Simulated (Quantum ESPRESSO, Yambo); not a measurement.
# Quasiparticle gap of Ti2CO2 (MXene monolayer) in Yambo, part 3 of 3

How does a plane-wave GW calculation on Ti2CO2 (MXene monolayer) run from the first input to the gap?

Quantum ESPRESSO 7.5 and Yambo 5.3.0; PBE and many-body steps on it, plane waves. Known limits of the many-body steps: not at the basis limit.

So far. Step 3 (Bands along the symmetry lines): The gap is 0.345 eV, as in the run before at this level. Step 4 (Empty states on the mesh, 6×6×1 mesh, 87 bands): On this mesh the gap is 0.345 eV.

## (6) Screening and self-energy, 6×6×1 mesh, 87 bands, screening to 129.3 eV

G0W0 replaces the xc potential by the self-energy, built once from these orbitals. Only a window of levels is corrected, while the sums run over the empty bands that the input names.

This step: G0W0 on PBE, plane waves, norm-conserving pseudopotentials.

gw1.in reads:

```
HF_and_locXC
gw0
dyson
ppa
em1d
rim_cut
rim_w
RandQpts= 3000000
RandGvec= 100 RL
CUTGeo= "slab z"
RandGvecW= 9 RL
EXXRLvcs= 76 Ry
VXCRLvcs= 304 Ry
Chimod= "HARTREE"
% BndsRnXp
 1 | 87 |
%
NGsBlkXp= 9.5 Ry
% LongDrXp
 1 | 1 | 0 |
%
% GbndRnge
 1 | 87 |
%
DysSolver= "n"
ExtendOut
PPAPntXp= 27.21138 eV
% QPkrange
 1 | 7 | 18 | 26 |
%
```

Run with:

```bash
$ OMP_NUM_THREADS=1 mpirun -n 4 yambo -F gw1.in -J gw1 -C gw1 > gw1.log
```

The log of the run:

```text
 Yambo, version 5.3.0

 [02] CORE Variables Setup
 =========================

  [... cell, symmetries and grids as in the set-up ...]

  [02.05] Energies & Occupations
  ==============================

  [X] === General ===
  [X] Electronic Temperature                        :  0.000000  0.000000 [eV K]
  [X] Bosonic    Temperature                        :  0.000000  0.000000 [eV K]
  [X] Finite Temperature mode                       : no
  [X] El. density                                   :  0.27965E+24 [cm-3]
  [X] Fermi Level                                   :  0.788701 [eV]

  [X] === Gaps and Widths ===
  [X] Conduction Band Min                           :  0.344791 [eV]
  [X] Valence Band Max                              :  0.000000 [eV]
  [X] Filled Bands                                  :  20
  [X] Empty Bands                                   :   21   87
  [X] Direct Gap                                    :  0.649980 [eV]
  [X] Direct Gap localized at k                     :  1
  [X] Indirect Gap                                  :  0.344791 [eV]
  [X] Indirect Gap between kpts                     :   1   4
  [X] Last valence band width                       :  2.814655 [eV]
  [X] 1st conduction band width                     :  0.804903 [eV]

 [03] Transferred momenta grid and indexing
 ==========================================

 IBZ Q-points                                      :   7
 BZ  Q-points                                      :   36

 K/Q-points units:
 rlu = crystal or reduced units; cc = cartesian coordinates; iku = interal k-units

 Q [1]          [rlu]:  0.000000  0.000000  0.000000
 Q [2]          [rlu]:  0.24094E-17  0.16667       0.0000
 Q [3]          [rlu]:  0.48188E-17  0.33333       0.0000
 Q [4]          [rlu]: -0.72281E-17 -0.50000       0.0000
 Q [5]          [rlu]:  0.166667  0.166667  0.000000
 Q [6]          [rlu]:  0.166667  0.333333  0.000000
 Q [7]          [rlu]:  0.333333  0.333333  0.000000

 [04] Coloumb potential Random Integration (RIM)
 ===============================================

 Performing RIM of v_slab

  [04.01] RIM initialization
  ==========================

  * Diagonal components only detected *

  8 x (sBL volume)        :  0.057107 [a.u.]
  sBZ random points       :  3000000
  Points outside the sBZ  :  24000829
  RL volume               :  0.256983 [a.u.]
  Integrated volume       :  0.256974 [a.u.]

  [04.02] RIM integrals
  =====================

  Gamma point sphere radius             :  0.049601 [a.u.]
  Points outside the sphere             :  2398884
  [Int_sBZ(q=0) 1/q^2]*(Vol_sBZ)^(-1/3) =:  7.639465
                                 should be <:  7.795600

  Summary of Coulomb integrals for non-metallic bands |Q|[au] RIM/Bare

  Q [1] 0.100000E-4 0.979971 * Q [2] 0.211242 1.100309
  Q [5] 0.365883 1.045735 * Q [3] 0.422485 1.035030
  Q [6] 0.558895 1.020295 * Q [4] 0.633727 1.015708
  Q [7] 0.731765 1.011777
  Non-periodic chartesian directions : none
  Optical renormalization            :  34.01507 [au]
  Polarizability dimension           : length

 [05] Coloumb potential CutOffslab
 =================================

 Cut directionsZ
 Slab Cutoff:Z
 Symmetry test passed : yes

 [06] Dipoles
 ============

  [06.01] Setup: observables and procedures
  =========================================

  [WARNING] [x,Vnl] slows the Dipoles computation. To neglect it rename the ns.kb_pp file

 [07] Dynamic Dielectric Matrix (PPA)
 ====================================

 [WR./gw1//ndb.pp]---------------------------------------------------------------
  Brillouin Zone Q/K grids (IBZ/BZ)                :    7   36    7   36
  RL vectors                                       :  13559 [WF]
  Coulomb cutoff potential                         : slab z
  Electronic Temperature                           :  0.000000 [K]
  Bosonic    Temperature                           :  0.000000 [K]
  PPA    diel. fun.  energies                      : Perdew, Burke & Ernzerhof(X)+Perdew, Burke & Ernzerhof(C)
  wavefunctions                                    : Perdew, Burke & Ernzerhof(X)+Perdew, Burke & Ernzerhof(C)
  Global Gauge                                     : length
  X matrix size                                    :   509
  X band range                                     :    1   87
  X e/h energy range                               : -1.000000 -1.000000 [eV]
  X Time ordering                                  : R
  X Hxc Kernel                                     : HARTREE
  X Drude frequency                                :  0.000000  0.000000
  X poles                                          :  100.0000 [o/o]
  RL vectors in the sum                            :  13559
  [r,Vnl] included                                 : yes
  Field direction                                  :  0.707107E-5  0.707107E-5   0.00000
  BZ energy Double Grid                            : no
  BZ energy DbGd points                            : 0
  BZ Q point size factor                           : -1.000000
  X Optical Averaged directions                    : none

 [08] Local Exchange-Correlation + Non-Local Fock
 ================================================

 [VXC] Plane waves :   86337
 [EXS] Plane waves :  10745

 QP @ state[ 1 ] K range:   1   7
 QP @ state[ 1 ] b range:  18  26

 [xc] Functional : Perdew, Burke & Ernzerhof(X)+Perdew, Burke & Ernzerhof(C)
 [xc] LIBXC used to calculate xc functional
  PP Number of Atomic Species                      :  3
  NLCC RL compoments                               :   86337
  PP Number of Atomic Species                      :  3
  NLCC RL compoments                               :   86337

 [xc] E_xc :  -23.30733 [Ha]
      E_xc :  -46.61466 [Ry]

  Local XC kind (lXC) : Perdew, Burke & Ernzerhof(X)+Perdew, Burke & Ernzerhof(C)
  Non-Local XC kind (nlXC) : Hartree-Fock

  Corrections @ K [1] :  [eV]
 <18|nlXC|18> = -18.56104  0.13820E-16 <18|lXC|18> = -16.04364  0.28323E-15
 <19|nlXC|19> = -18.55551 -0.76213E-17 <19|lXC|19> = -17.48488  0.37763E-15
 <20|nlXC|20> = -18.55552 -0.34450E-17 <20|lXC|20> = -17.48489  0.000000
 <21|nlXC|21> = -12.65417  0.24239E-17 <21|lXC|21> = -19.72558  0.18882E-15
 <22|nlXC|22> = -12.65418  0.15760E-18 <22|lXC|22> = -19.72555  0.000000
 <23|nlXC|23> = -12.28634  0.13046E-17 <23|lXC|23> = -20.68978 -0.28323E-15
 <24|nlXC|24> = -12.28634 -0.16329E-19 <24|lXC|24> = -20.68979  0.000000
 <25|nlXC|25> = -12.61247 -0.72861E-18 <25|lXC|25> = -19.49123  0.000000
 <26|nlXC|26> = -12.18554  0.15511E-19 <26|lXC|26> = -20.79948 -0.94408E-16

  Corrections @ K [2] :  [eV]
 <18|nlXC|18> = -17.93787  0.37567E-17 <18|lXC|18> = -16.53577  0.94408E-16
[...]
Corrections @ K [3] :  [eV]
[...]
Corrections @ K [4] :  [eV]
[...]
Corrections @ K [5] :  [eV]
[...]
Corrections @ K [6] :  [eV]
[...]
Corrections @ K [7] :  [eV]
[...]
<22|nlXC|22> = -11.89432 -0.33250E-19 <22|lXC|22> = -20.23288  0.37763E-15
 <23|nlXC|23> = -11.89434  0.98097E-19 <23|lXC|23> = -20.23291  0.000000
 <24|nlXC|24> = -12.72552  0.39611E-18 <24|lXC|24> = -21.20383  0.23602E-16
 <25|nlXC|25> = -12.47234  0.61864E-18 <25|lXC|25> = -20.99559 -0.14161E-15
 <26|nlXC|26> = -12.47235  0.35427E-18 <26|lXC|26> = -20.99561 -0.94408E-16

  [08.01] Hartree-Fock occupations report
  =======================================

  [Hartree-Fock] === General ===
  [Hartree-Fock] Electronic Temperature             :  0.000000  0.000000 [eV K]
  [Hartree-Fock] Bosonic    Temperature             :  0.000000  0.000000 [eV K]
  [Hartree-Fock] Finite Temperature mode            : no
  [Hartree-Fock] El. density                        :  0.27965E+24 [cm-3]
  [Hartree-Fock] Fermi Level                        :  0.788701 [eV]

  [Hartree-Fock] === Gaps and Widths ===
  [Hartree-Fock] Conduction Band Min                :  5.974713 [eV]
  [Hartree-Fock] Valence Band Max                   : -1.070623 [eV]
  [Hartree-Fock] Filled Bands                       :  20
  [Hartree-Fock] Empty Bands                        :   21   87
  [Hartree-Fock] Direct Gap                         :  8.792013 [eV]
  [Hartree-Fock] Direct Gap localized at k          :  1
  [Hartree-Fock] Indirect Gap                       :  7.045336 [eV]
  [Hartree-Fock] Indirect Gap between kpts          :   1   4
  [Hartree-Fock] Last valence band width            :  5.308015 [eV]
  [Hartree-Fock] 1st conduction band width          :  2.842241 [eV]

 [09] Dyson equation: Newton solver
 ==================================

  [09.01] RIM-W interpolation
  ===========================

  [WARNING] RIM-W works only for 2D semiconductors with slab cutoff
  Found compatible q grid: 2D
  q_min[ 1 ]:  0.16667      0.38375E-11   0.0000     [rlu]
   0.166667  0.083333  0.000000 [iku]
  q_min[ 2 ]:  0.73362E-11  0.16667       0.0000     [rlu]
   0.73362E-11  0.16667       0.0000     [iku]
  G-vectors :   9
  G-vectors loaded:   65
  Number of interpolated frequencies:  2

  Evaluating coefficients q = 0
  Evaluating coefficients q = 0

  [09.02] RIM-W integrals
  =======================

  8 x (sBL volume)        :  0.057107 [a.u.]
  sBZ random points       :  3000000
  Points outside the sBZ  :  24000829
  RL volume               :  0.256983 [a.u.]
  Integrated volume       :  0.256974 [a.u.]

  [09.03] RIM integrals
  =====================

  Comparison between head Wc = W - v averages: < Wc > [au] RIM-W/RIM

   < -Wc [Q = 1] > 0.568659E-1 0.246765E-3 * < -Wc [Q = 2] > 0.004539 0.004311
   < -Wc [Q = 3] > 0.742553E-3 0.726626E-3 * < -Wc [Q = 4] > 0.250927E-3 0.248503E-3
   < -Wc [Q = 5] > 0.001088 0.001058 * < -Wc [Q = 6] > 0.352814E-3 0.348790E-3
   < -Wc [Q = 7] > 0.167230E-3 0.166094E-3

  Comparison between head Wc = W - v averages: < Wc > [au] RIM-W/RIM

   < -Wc [G = 1,G`=0] > 0.568659E-1 0.246765E-3 * < -Wc [G = 2,G`=0] >-0.003509 0.000000
   < -Wc [G = 3,G`=0] >-0.003509 0.000000 * < -Wc [G = 4,G`=0] > 0.127453E-3  0.00000
   < -Wc [G = 5,G`=0] > 0.127433E-3  0.00000 * < -Wc [G = 6,G`=0] > 0.170557E-3  0.00000
   < -Wc [G = 7,G`=0] > 0.170568E-3  0.00000 * < -Wc [G = 8,G`=0] >-0.563984E-4  0.00000
   < -Wc [G = 9,G`=0] >-0.563961E-4  0.00000

 [10] G0W0 (W PPA)
 =================

 [  GW  ] Bands range     :    1   87
 [GW/PPA] G damping       :  0.100000 [eV]

 QP @ state[ 1 ] K range:   1   7
 QP @ state[ 1 ] b range:  18  26

  Sc/G bands                                       :    1   87
  Sc/G damping                                     :  0.100000 ev
  Sc bands terminator                              : no
  Sx RL components                                 :  10745

  QP @ state[ 1 ] K range                          :   1   7
  QP @ state[ 1 ] b range                          :  18  26
  GF energies kind                                 : Perdew, Burke & Ernzerhof(X)+Perdew, Burke & Ernzerhof(C)
  GF WF`s kind                                     : Perdew, Burke & Ernzerhof(X)+Perdew, Burke & Ernzerhof(C)
  Xs energies kind                                 : Perdew, Burke & Ernzerhof(X)+Perdew, Burke & Ernzerhof(C)
  Xs WF`s kind                                     : Perdew, Burke & Ernzerhof(X)+Perdew, Burke & Ernzerhof(C)

 [14] Game Over & Game summary
```

This step gave:

| Item | Value |
| --- | --- |
| G0W0 gap on the mesh | 0.9172 eV |
| starting gap on the mesh | 0.3448 eV |
| k of the valence top | 0, 0, 0 |
| k of the conduction bottom | 0, -0.5, 0 |
| least direct G0W0 gap on the computed points | 1.394 eV |
| Z at the valence top | 0.6586 |
| Z at the conduction bottom | 0.6447 |

The gap on the mesh goes from 0.34 eV to 0.92 eV, a correction of +0.57 eV.

Limits: finite bands, cutoff and mesh. v1 is the top filled band, c1 the lowest empty one. The levels before and after the correction (eV, zero at the valence-band top of each column):

|  | conduction bottom | valence top |
| --- | --- | --- |
| Kohn-Sham | 0.34 | 0.00 |
| G0W0 | 0.92 | 0.00 |

|  | level | energy (eV) |
| --- | --- | --- |
| Kohn-Sham | Γ v3 | -1.125 |
| Kohn-Sham | Γ v2-v1 | 0.000 |
| Kohn-Sham | Γ c1-c2 | 0.650 |
| Kohn-Sham | Γ c3-c4 | 1.461 |
| Kohn-Sham | (0 -0.5 0) v3 | -3.510 |
| Kohn-Sham | (0 -0.5 0) v2 | -1.869 |
| Kohn-Sham | (0 -0.5 0) v1 | -1.533 |
| Kohn-Sham | (0 -0.5 0) c1 | 0.345 |
| Kohn-Sham | (0 -0.5 0) c2 | 1.591 |
| Kohn-Sham | (0 -0.5 0) c3 | 2.178 |
| Kohn-Sham | (0 -0.5 0) c4 | 2.193 |
| G0W0 | Γ v3 | -1.413 |
| G0W0 | Γ v2-v1 | 0.000 |
| G0W0 | Γ c1-c2 | 1.394 |
| G0W0 | Γ c3-c4 | 2.318 |
| G0W0 | (0 -0.5 0) v3 | -3.748 |
| G0W0 | (0 -0.5 0) v2 | -2.115 |
| G0W0 | (0 -0.5 0) v1 | -1.698 |
| G0W0 | (0 -0.5 0) c1 | 0.917 |
| G0W0 | (0 -0.5 0) c2 | 2.396 |
| G0W0 | (0 -0.5 0) c3 | 3.090 |
| G0W0 | (0 -0.5 0) c4 | 3.116 |

## (7) Where the time went

Times are wall times on the hardware named with each run, good to a factor of about two.

| step | time | memory (GiB) |
| --- | --- | --- |
| ground state | 41 s | 0.53 |
| bands along the symmetry lines | 9.1 s | 0.4 |
| empty states on the mesh | 13 s | 0.62 |

## (8) What came out

```json
{
  "PBE gap": "0.34 eV, indirect",
  "G0W0 gap on the mesh": "0.92 eV",
  "GW settings": "6×6×1 mesh, 87 bands, screening to 129.3 eV, Godby-Needs plasmon pole",
  "known limits": "not at the basis limit"
}
```

What this shows: G0W0 moves the gap on the mesh from 0.34 eV to 0.92 eV (+0.57 eV), with Z of 0.66 and 0.64 at the edges. The dearest step here is «screening and self-energy». Bands and cutoff are finite, so the gap is not at the basis limit. The miss can reach some tenths of an eV and take either sign; the mesh is an error of its own.

[Paths, hosts, dates, memory and timing lines, banners, echoed tables and standing remarks are left out of the program output.]

[Logs are printed without paths, hosts, clocks, repeated set-up lines and the standing remarks that a program may print on its own settings, such as how far it seeks lower states.]

[Runs of the session that timed out or met a known fault of the program may be left out.]

[Hosts, paths, dates, database ids (printed as entryN), source tags and the programs' standing remarks are cut or masked in the printed files.]
